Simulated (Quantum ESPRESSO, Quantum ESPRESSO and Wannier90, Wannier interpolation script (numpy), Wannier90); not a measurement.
**Ta: spin Hall conductivity from Wannier functions**

Aim: the intrinsic spin Hall conductivity of Ta and its change with filling.

Method: PBE, plane waves, spinors with spin–orbit coupling; Wannier interpolation, in Quantum ESPRESSO and Wannier90.

This is a report of a sequence of runs, with most program output left out.

### 1. The starting structure

It takes space group Pm-3n (No. 223, cubic). Conventional cell: a = 5.276 Å, b = 5.276 Å, c = 5.276 Å, α = 90.00°, β = 90.00°, γ = 90.00°. Nearest to Ta lie 12 Ta at 2.95 Å. Nearest to Ta lie 6 Ta at 2.64 to 2.95 Å. A15 cell at 1.02 of the volume of the bcc metal.

A15 cell at 1.02 of the volume of the bcc metal.

 This is not the structure that the element takes at ambient conditions.

### 2. SCF on spinors

A spin Hall current needs spin–orbit coupling here, so the states are spinors from the start. The run fixes the density and the energy scale for the windows of the Wannier step.

File scf.in:

```
&control
  calculation = 'scf', prefix = 'w', outdir = './tmp', pseudo_dir = './pseudo'
/
&system
  ibrav = 0, nat = 8, ntyp = 1
  ecutwfc = 44
  occupations = 'smearing', smearing = 'fd', degauss = 0.003675
  nbnd = 211
  noncolin = .true., lspinorb = .true.
/
&electrons
  conv_thr = 1e-09, mixing_beta = 0.4, mixing_mode = 'plain', electron_maxstep = 100
/
CELL_PARAMETERS angstrom
 5.27619561 0.00000000 0.00000000
 0.00000000 5.27619561 0.00000000
 0.00000000 0.00000000 5.27619561
ATOMIC_SPECIES
 Ta 1.0 Ta.upf
ATOMIC_POSITIONS crystal
 Ta 0.00000000 0.00000000 0.00000000
 Ta 0.50000000 0.50000000 0.50000000
 Ta 0.25000000 0.00000000 0.50000000
 Ta 0.75000000 0.00000000 0.50000000
 Ta 0.50000000 0.25000000 0.00000000
 Ta 0.50000000 0.75000000 0.00000000
 Ta 0.00000000 0.50000000 0.25000000
 Ta 0.00000000 0.50000000 0.75000000
K_POINTS automatic
 3 3 3 0 0 0
```

Command:

```bash
OMP_NUM_THREADS=1 mpirun -n 8 pw.x -nk 8 -in scf.in > scf.out
```

Run time: 77 s. Hardware: 8 MPI ranks of Arm Neoverse V1, shared host; 10 min of CPU time.

Read from the output:

```
Fermi energy : 18.09 eV
```

The run, held to time reversal, converged; its Fermi energy lies at 18.09 eV on this program's zero.

### 3. Reference path

A path that lies mostly off the mesh serves as the test of the interpolation.

File bands.in:

```
&control
  calculation = 'bands', prefix = 'w', outdir = './tmp', pseudo_dir = './pseudo', verbosity = 'low'
/
&system
  ibrav = 0, nat = 8, ntyp = 1
  ecutwfc = 44
  occupations = 'smearing', smearing = 'fd', degauss = 0.003675
  nbnd = 211
  noncolin = .true., lspinorb = .true.
/
&electrons
  conv_thr = 1e-09, mixing_beta = 0.4, mixing_mode = 'plain', electron_maxstep = 100, diago_full_acc = .true.
/
CELL_PARAMETERS angstrom
 5.27619561 0.00000000 0.00000000
 0.00000000 5.27619561 0.00000000
 0.00000000 0.00000000 5.27619561
ATOMIC_SPECIES
 Ta 1.0 Ta.upf
ATOMIC_POSITIONS crystal
 Ta 0.00000000 0.00000000 0.00000000
 Ta 0.50000000 0.50000000 0.50000000
 Ta 0.25000000 0.00000000 0.50000000
 Ta 0.75000000 0.00000000 0.50000000
 Ta 0.50000000 0.25000000 0.00000000
 Ta 0.50000000 0.75000000 0.00000000
 Ta 0.00000000 0.50000000 0.25000000
 Ta 0.00000000 0.50000000 0.75000000
K_POINTS crystal_b
6
 0.00000000 0.00000000 0.00000000 10
 0.00000000 0.50000000 0.00000000 10
 0.50000000 0.50000000 0.00000000 10
 0.00000000 0.00000000 0.00000000 10
 0.50000000 0.50000000 0.50000000 10
 0.00000000 0.50000000 0.00000000 10
```

Command:

```bash
OMP_NUM_THREADS=1 mpirun -n 8 pw.x -nk 8 -in bands.in > bands.out
```

Run time: 9 min. Hardware: 8 MPI ranks; 72 min of CPU time.

### 4. Non-self-consistent run

This interface needs every point of a uniform mesh, without symmetry, and many empty states for the outer window.

File nscf.in:

```
&control
  calculation = 'nscf', prefix = 'w', outdir = './tmp', pseudo_dir = './pseudo', verbosity = 'low'
/
&system
  ibrav = 0, nat = 8, ntyp = 1
  ecutwfc = 44
  occupations = 'smearing', smearing = 'fd', degauss = 0.003675
  nbnd = 354
  noncolin = .true., lspinorb = .true.
  nosym = .true., noinv = .true.
/
&electrons
  conv_thr = 1e-09, mixing_beta = 0.4, mixing_mode = 'plain', electron_maxstep = 100, diago_full_acc = .true.
/
CELL_PARAMETERS angstrom
 5.27619561 0.00000000 0.00000000
 0.00000000 5.27619561 0.00000000
 0.00000000 0.00000000 5.27619561
ATOMIC_SPECIES
 Ta 1.0 Ta.upf
ATOMIC_POSITIONS crystal
 Ta 0.00000000 0.00000000 0.00000000
 Ta 0.50000000 0.50000000 0.50000000
 Ta 0.25000000 0.00000000 0.50000000
 Ta 0.75000000 0.00000000 0.50000000
 Ta 0.50000000 0.25000000 0.00000000
 Ta 0.50000000 0.75000000 0.00000000
 Ta 0.00000000 0.50000000 0.25000000
 Ta 0.00000000 0.50000000 0.75000000
K_POINTS crystal
27
 0.0000000000 0.0000000000 0.0000000000 0.03703704
 0.0000000000 0.0000000000 0.3333333333 0.03703704
 0.0000000000 0.0000000000 0.6666666667 0.03703704
 ... (the rest of the uniform mesh)
```

Command:

```bash
OMP_NUM_THREADS=1 mpirun -n 8 pw.x -nk 8 -in nscf.in > nscf.out
```

It took 10 min on 8 MPI ranks.

### 5. The interface to Wannier90

Overlaps between neighbouring points give spreads and the position operator; the spin matrices serve the spin current.

File pw2wan.in:

```
&inputpp
  outdir = './tmp', prefix = 'w', seedname = 'w'
  write_mmn = .true., write_amn = .true., write_spn = .true., spn_formatted = .true.
/
```

Command:

```bash
OMP_NUM_THREADS=1 mpirun -n 8 pw2wannier90.x -in pw2wan.in > pw2wannier90.out
```

Elapsed: 64 s, on 8 MPI ranks.

### 6. Subspace and localisation

Wannier90 first disentangles the subspace, then fixes the gauge.

File w.win:

```
num_wann = 144
num_bands = 290
exclude_bands = 1-64
dis_win_max = 58.07
dis_froz_max = 20.09
dis_num_iter = 200
dis_conv_tol = 1e-7
dis_mix_ratio = 0.8
num_iter = 200
conv_tol = 1e-6
conv_window = 4
num_print_cycles = 50
guiding_centres = true
spinors = true
spn_formatted = true
write_u_matrices = true
begin projections
f=0.000000,0.000000,0.000000:s;p;d
f=0.500000,0.500000,0.500000:s;p;d
f=0.250000,0.000000,0.500000:s;p;d
f=0.750000,0.000000,0.500000:s;p;d
f=0.500000,0.250000,0.000000:s;p;d
f=0.500000,0.750000,0.000000:s;p;d
f=0.000000,0.500000,0.250000:s;p;d
f=0.000000,0.500000,0.750000:s;p;d
end projections
begin unit_cell_cart
ang
 5.27619561 0.00000000 0.00000000
 0.00000000 5.27619561 0.00000000
 0.00000000 0.00000000 5.27619561
end unit_cell_cart
begin atoms_frac
Ta 0.00000000 0.00000000 0.00000000
Ta 0.50000000 0.50000000 0.50000000
Ta 0.25000000 0.00000000 0.50000000
Ta 0.75000000 0.00000000 0.50000000
Ta 0.50000000 0.25000000 0.00000000
Ta 0.50000000 0.75000000 0.00000000
Ta 0.00000000 0.50000000 0.25000000
Ta 0.00000000 0.50000000 0.75000000
end atoms_frac
mp_grid = 3 3 3
begin kpoints
 0.0000000000 0.0000000000 0.0000000000
 0.0000000000 0.0000000000 0.3333333333
 0.0000000000 0.0000000000 0.6666666667
 ... (the rest of the uniform mesh)
end kpoints
```

Command:

```bash
OMP_NUM_THREADS=1 mpirun -n 8 wannier90.x w > wannier90.out
```

Wannier90's subspace iteration was stopped at its cap, which is common practice; the check of the interpolation is the first test of the model.

Read from the output:

```yaml
gauge_invariant_spread: 144.9 Å²
diagonal_spread: 0.001175 Å²
off_diagonal_spread: 35.62 Å²
total_spread: 180.5 Å²
```

### 7. Check of the interpolation

Before any sum the model is held against the path.

File w.win:

```
(the same file with)
geninterp = true
```

Command:

```bash
OMP_NUM_THREADS=1 postw90.x w > geninterp.out
```

Wannier model against the run's bands. The electronic bands at the labelled points (eV, zero at the Fermi level; # counts the bands kept):

```tsv
point	#37	#38	#39	#40	#41	#42	#43	#44
Γ	-0.72	-0.72	-0.72	-0.72	0.13	0.13	0.13	0.13
halfway	-0.28	-0.28	-0.18	-0.18	0.19	0.19	0.33	0.33
X	-0.04	-0.04	-0.04	-0.04	0.31	0.31	0.32	0.32
halfway	-0.27	-0.27	-0.18	-0.18	0.25	0.25	0.47	0.48
M	-0.39	-0.38	-0.21	-0.20	0.21	0.21	0.48	0.48
halfway	-0.16	-0.16	-0.15	-0.15	0.17	0.17	0.29	0.29
Γ	-0.72	-0.72	-0.72	-0.72	0.13	0.13	0.13	0.13
halfway	-0.39	-0.38	-0.04	-0.04	0.38	0.39	0.42	0.42
R	-0.10	-0.10	-0.10	-0.09	-0.08	-0.08	-0.07	-0.07
halfway	-0.29	-0.28	-0.20	-0.20	0.23	0.24	0.32	0.33
X	-0.04	-0.04	-0.04	-0.04	0.31	0.31	0.32	0.32
```

The same for DFT:

```tsv
point	#37	#38	#39	#40	#41	#42	#43	#44
Γ	-0.72	-0.72	-0.72	-0.72	0.13	0.13	0.13	0.13
X	-0.03	-0.03	-0.03	-0.03	0.33	0.33	0.33	0.33
M	-0.36	-0.36	-0.19	-0.19	0.22	0.22	0.49	0.49
Γ	-0.72	-0.72	-0.72	-0.72	0.13	0.13	0.13	0.13
R	-0.09	-0.09	-0.09	-0.09	-0.08	-0.08	-0.08	-0.08
X	-0.03	-0.03	-0.03	-0.03	0.33	0.33	0.33	0.33
```

This step gave:

```
miss along the path near the Fermi energy, r.m.s.  : 0.0078 eV
miss along the path near the Fermi energy, largest : 0.0639 eV
```

### 8. Sums over the zone

Now the model is summed over the zone. Several meshes show the convergence; the finer ones use the symmetry of the state to skip equivalent points.

A script takes Wannier90's subspace and gauge as they are, with no iterations of its own, and reads the exact spin matrices. Pairs of states closer than 0.02 eV are damped in the spin and orbital sums (the key broadening serves the optics alone). Meshes are rounded to multiples of the Wannier mesh, and the results are averaged over the point group, which imposes its zeros and equalities. 

File berry.in:

```
seed = w
model = wannier90
reduce_mesh = true
fermi_energy = 18.08870
temperature = 300
threads = 8
electrons = 40
meshes = 12 12 12  27 27 27  39 39 39
outer_window = 10.05 58.07
frozen_window = 10.05 20.09
broadening = 0.1
```

Command:

```bash
python berry.py berry.in
```

Wall time 1.8 min (8 threads); peak memory 2.7 GiB.

Counting electrons on the dense mesh moves the Fermi energy by +24 meV from the typed one; the mesh and smearing of the self-consistent run and the miss of the model all enter. All sums of the script use the moved value.

The model follows the run's bands within 1.5 eV of the Fermi energy to 7.8 meV r.m.s. and 64 meV at worst, inside the 50 and 400 meV that were set as limits.

On the meshes from coarse to fine the spin Hall component z:xy at 300 K reads -144, -184 and -148 (hbar/e) S/cm. The last step changes it by about 25 %, so the sum is not converged.

T = 300 K, mesh [39, 39, 39]. The spin Hall conductivity, z:xy = x:yz = y:zx by shift of the Fermi energy, zero at the neutral filling:

```tsv
shift of the Fermi energy (eV)	spin Hall conductivity, z:xy = x:yz = y:zx ((hbar/e) S/cm)
-1.50	30.9
-1.35	389
-1.20	438
-1.05	505
-0.95	149
-0.80	-590
-0.65	-800
-0.50	-368
-0.35	-678
-0.20	-125
-0.05	-159
0.00	-148
0.05	-158
0.20	-241
0.35	-441
0.50	-942
0.65	-1122
0.80	-1646
0.95	-1820
1.05	-1907
1.20	-1959
1.35	-1932
1.50	-1614
```

Lorentzian half width 0.1 eV; sound only where both levels lie in the frozen window. Table of interband conductivity, Re xx = Re yy = Re zz by photon energy:

```tsv
photon energy (eV)	interband conductivity, Re xx = Re yy = Re zz (S/cm)
0.000	4490
0.200	7097
0.400	8060
0.600	7426
0.800	7216
1.000	7541
1.200	7722
1.400	7515
1.600	7038
1.800	6631
2.000	6436
2.200	6256
2.400	6158
2.600	6125
2.800	6177
3.000	5971
3.200	6010
3.400	6088
3.600	6418
3.800	6370
4.000	6818
4.200	6349
4.400	6477
4.600	6856
4.800	6802
5.000	6933
5.200	7201
5.400	7518
5.600	8177
5.800	8751
6.000	9044
```

### 9. Spin Hall conductivity by postw90

postw90 gives one component by its own formula, as a check of size and sign.

File w.win:

```
(the same file with)
berry = true
berry_task = shc
shc_method = qiao
berry_kmesh = 9 9 9
shc_alpha = 1
shc_beta = 2
shc_gamma = 3
kubo_adpt_smr = false
kubo_smr_fixed_en_width = 0.1
fermi_energy_min = 17.0887
fermi_energy_max = 19.0887
fermi_energy_step = 0.1
```

Command:

```bash
OMP_NUM_THREADS=1 mpirun -n 8 postw90.x w > shc.out
```

T = 0 K, mesh [9, 9, 9]. The spin Hall conductivity, z:xy by shift of the Fermi energy, zero at the Fermi energy typed for the model:

```tsv
shift of the Fermi energy (eV)	spin Hall conductivity, z:xy ((hbar/e) S/cm)
-1.000	161
-0.900	-413
-0.800	-160
-0.700	-679
-0.600	-525
-0.500	-586
-0.400	-238
-0.300	-668
-0.200	26.1
-0.100	-80.1
0.000	-36
0.100	142
0.200	-162
0.300	-189
0.400	-57.8
0.500	-940
0.600	-788
0.700	-842
0.800	-1367
0.900	-1061
1.000	-1382
```

The scan is centred on the Fermi energy typed for the model. At zero temperature and on this coarse mesh it is a rough check: at zero shift it gives -36, and the dense sum at 300 K gave -148 for this component, at a Fermi energy moved by +24 meV. The two also damp close pairs of states differently (0.1 and 0.02 eV), which matters where spin–orbit splittings are that small.

### 10. What came out

* spin Hall conductivity z:xy (spin:current,field) at 300 K: -148 (hbar/e) S/cm
* Wannier functions: 144, miss along the path 7.8 meV r.m.s. near the Fermi energy

The spin Hall conductivity z:xy is -148 (hbar/e) S/cm (in doubt, see below). In doubt: the spin Hall value (not converged in the mesh). Only the intrinsic part is computed; wherever there are carriers, scattering adds side-jump and skew parts of either sign. This is not the structure that the element takes at ambient conditions. The atoms were not relaxed.

[Logs and program files are shortened in this print: banners, set-up blocks, solver, clock and traceback lines can be left out without a mark of their own.]

[Logs are printed without paths, hosts, clocks, repeated set-up lines and the standing remarks that a program may print on its own settings, such as how far it seeks lower states.]

[Hosts, paths, dates, database ids (printed as entryN), source tags and the programs' standing remarks are cut or masked in the printed files.]

[Where a cell is said to come from a database of computed structures, the database is the Materials Project.]

[Lattice constants of own cells that a recipe calls measured were typed without a cited source.]

[This study's Quantum ESPRESSO runs used version 7.5.]
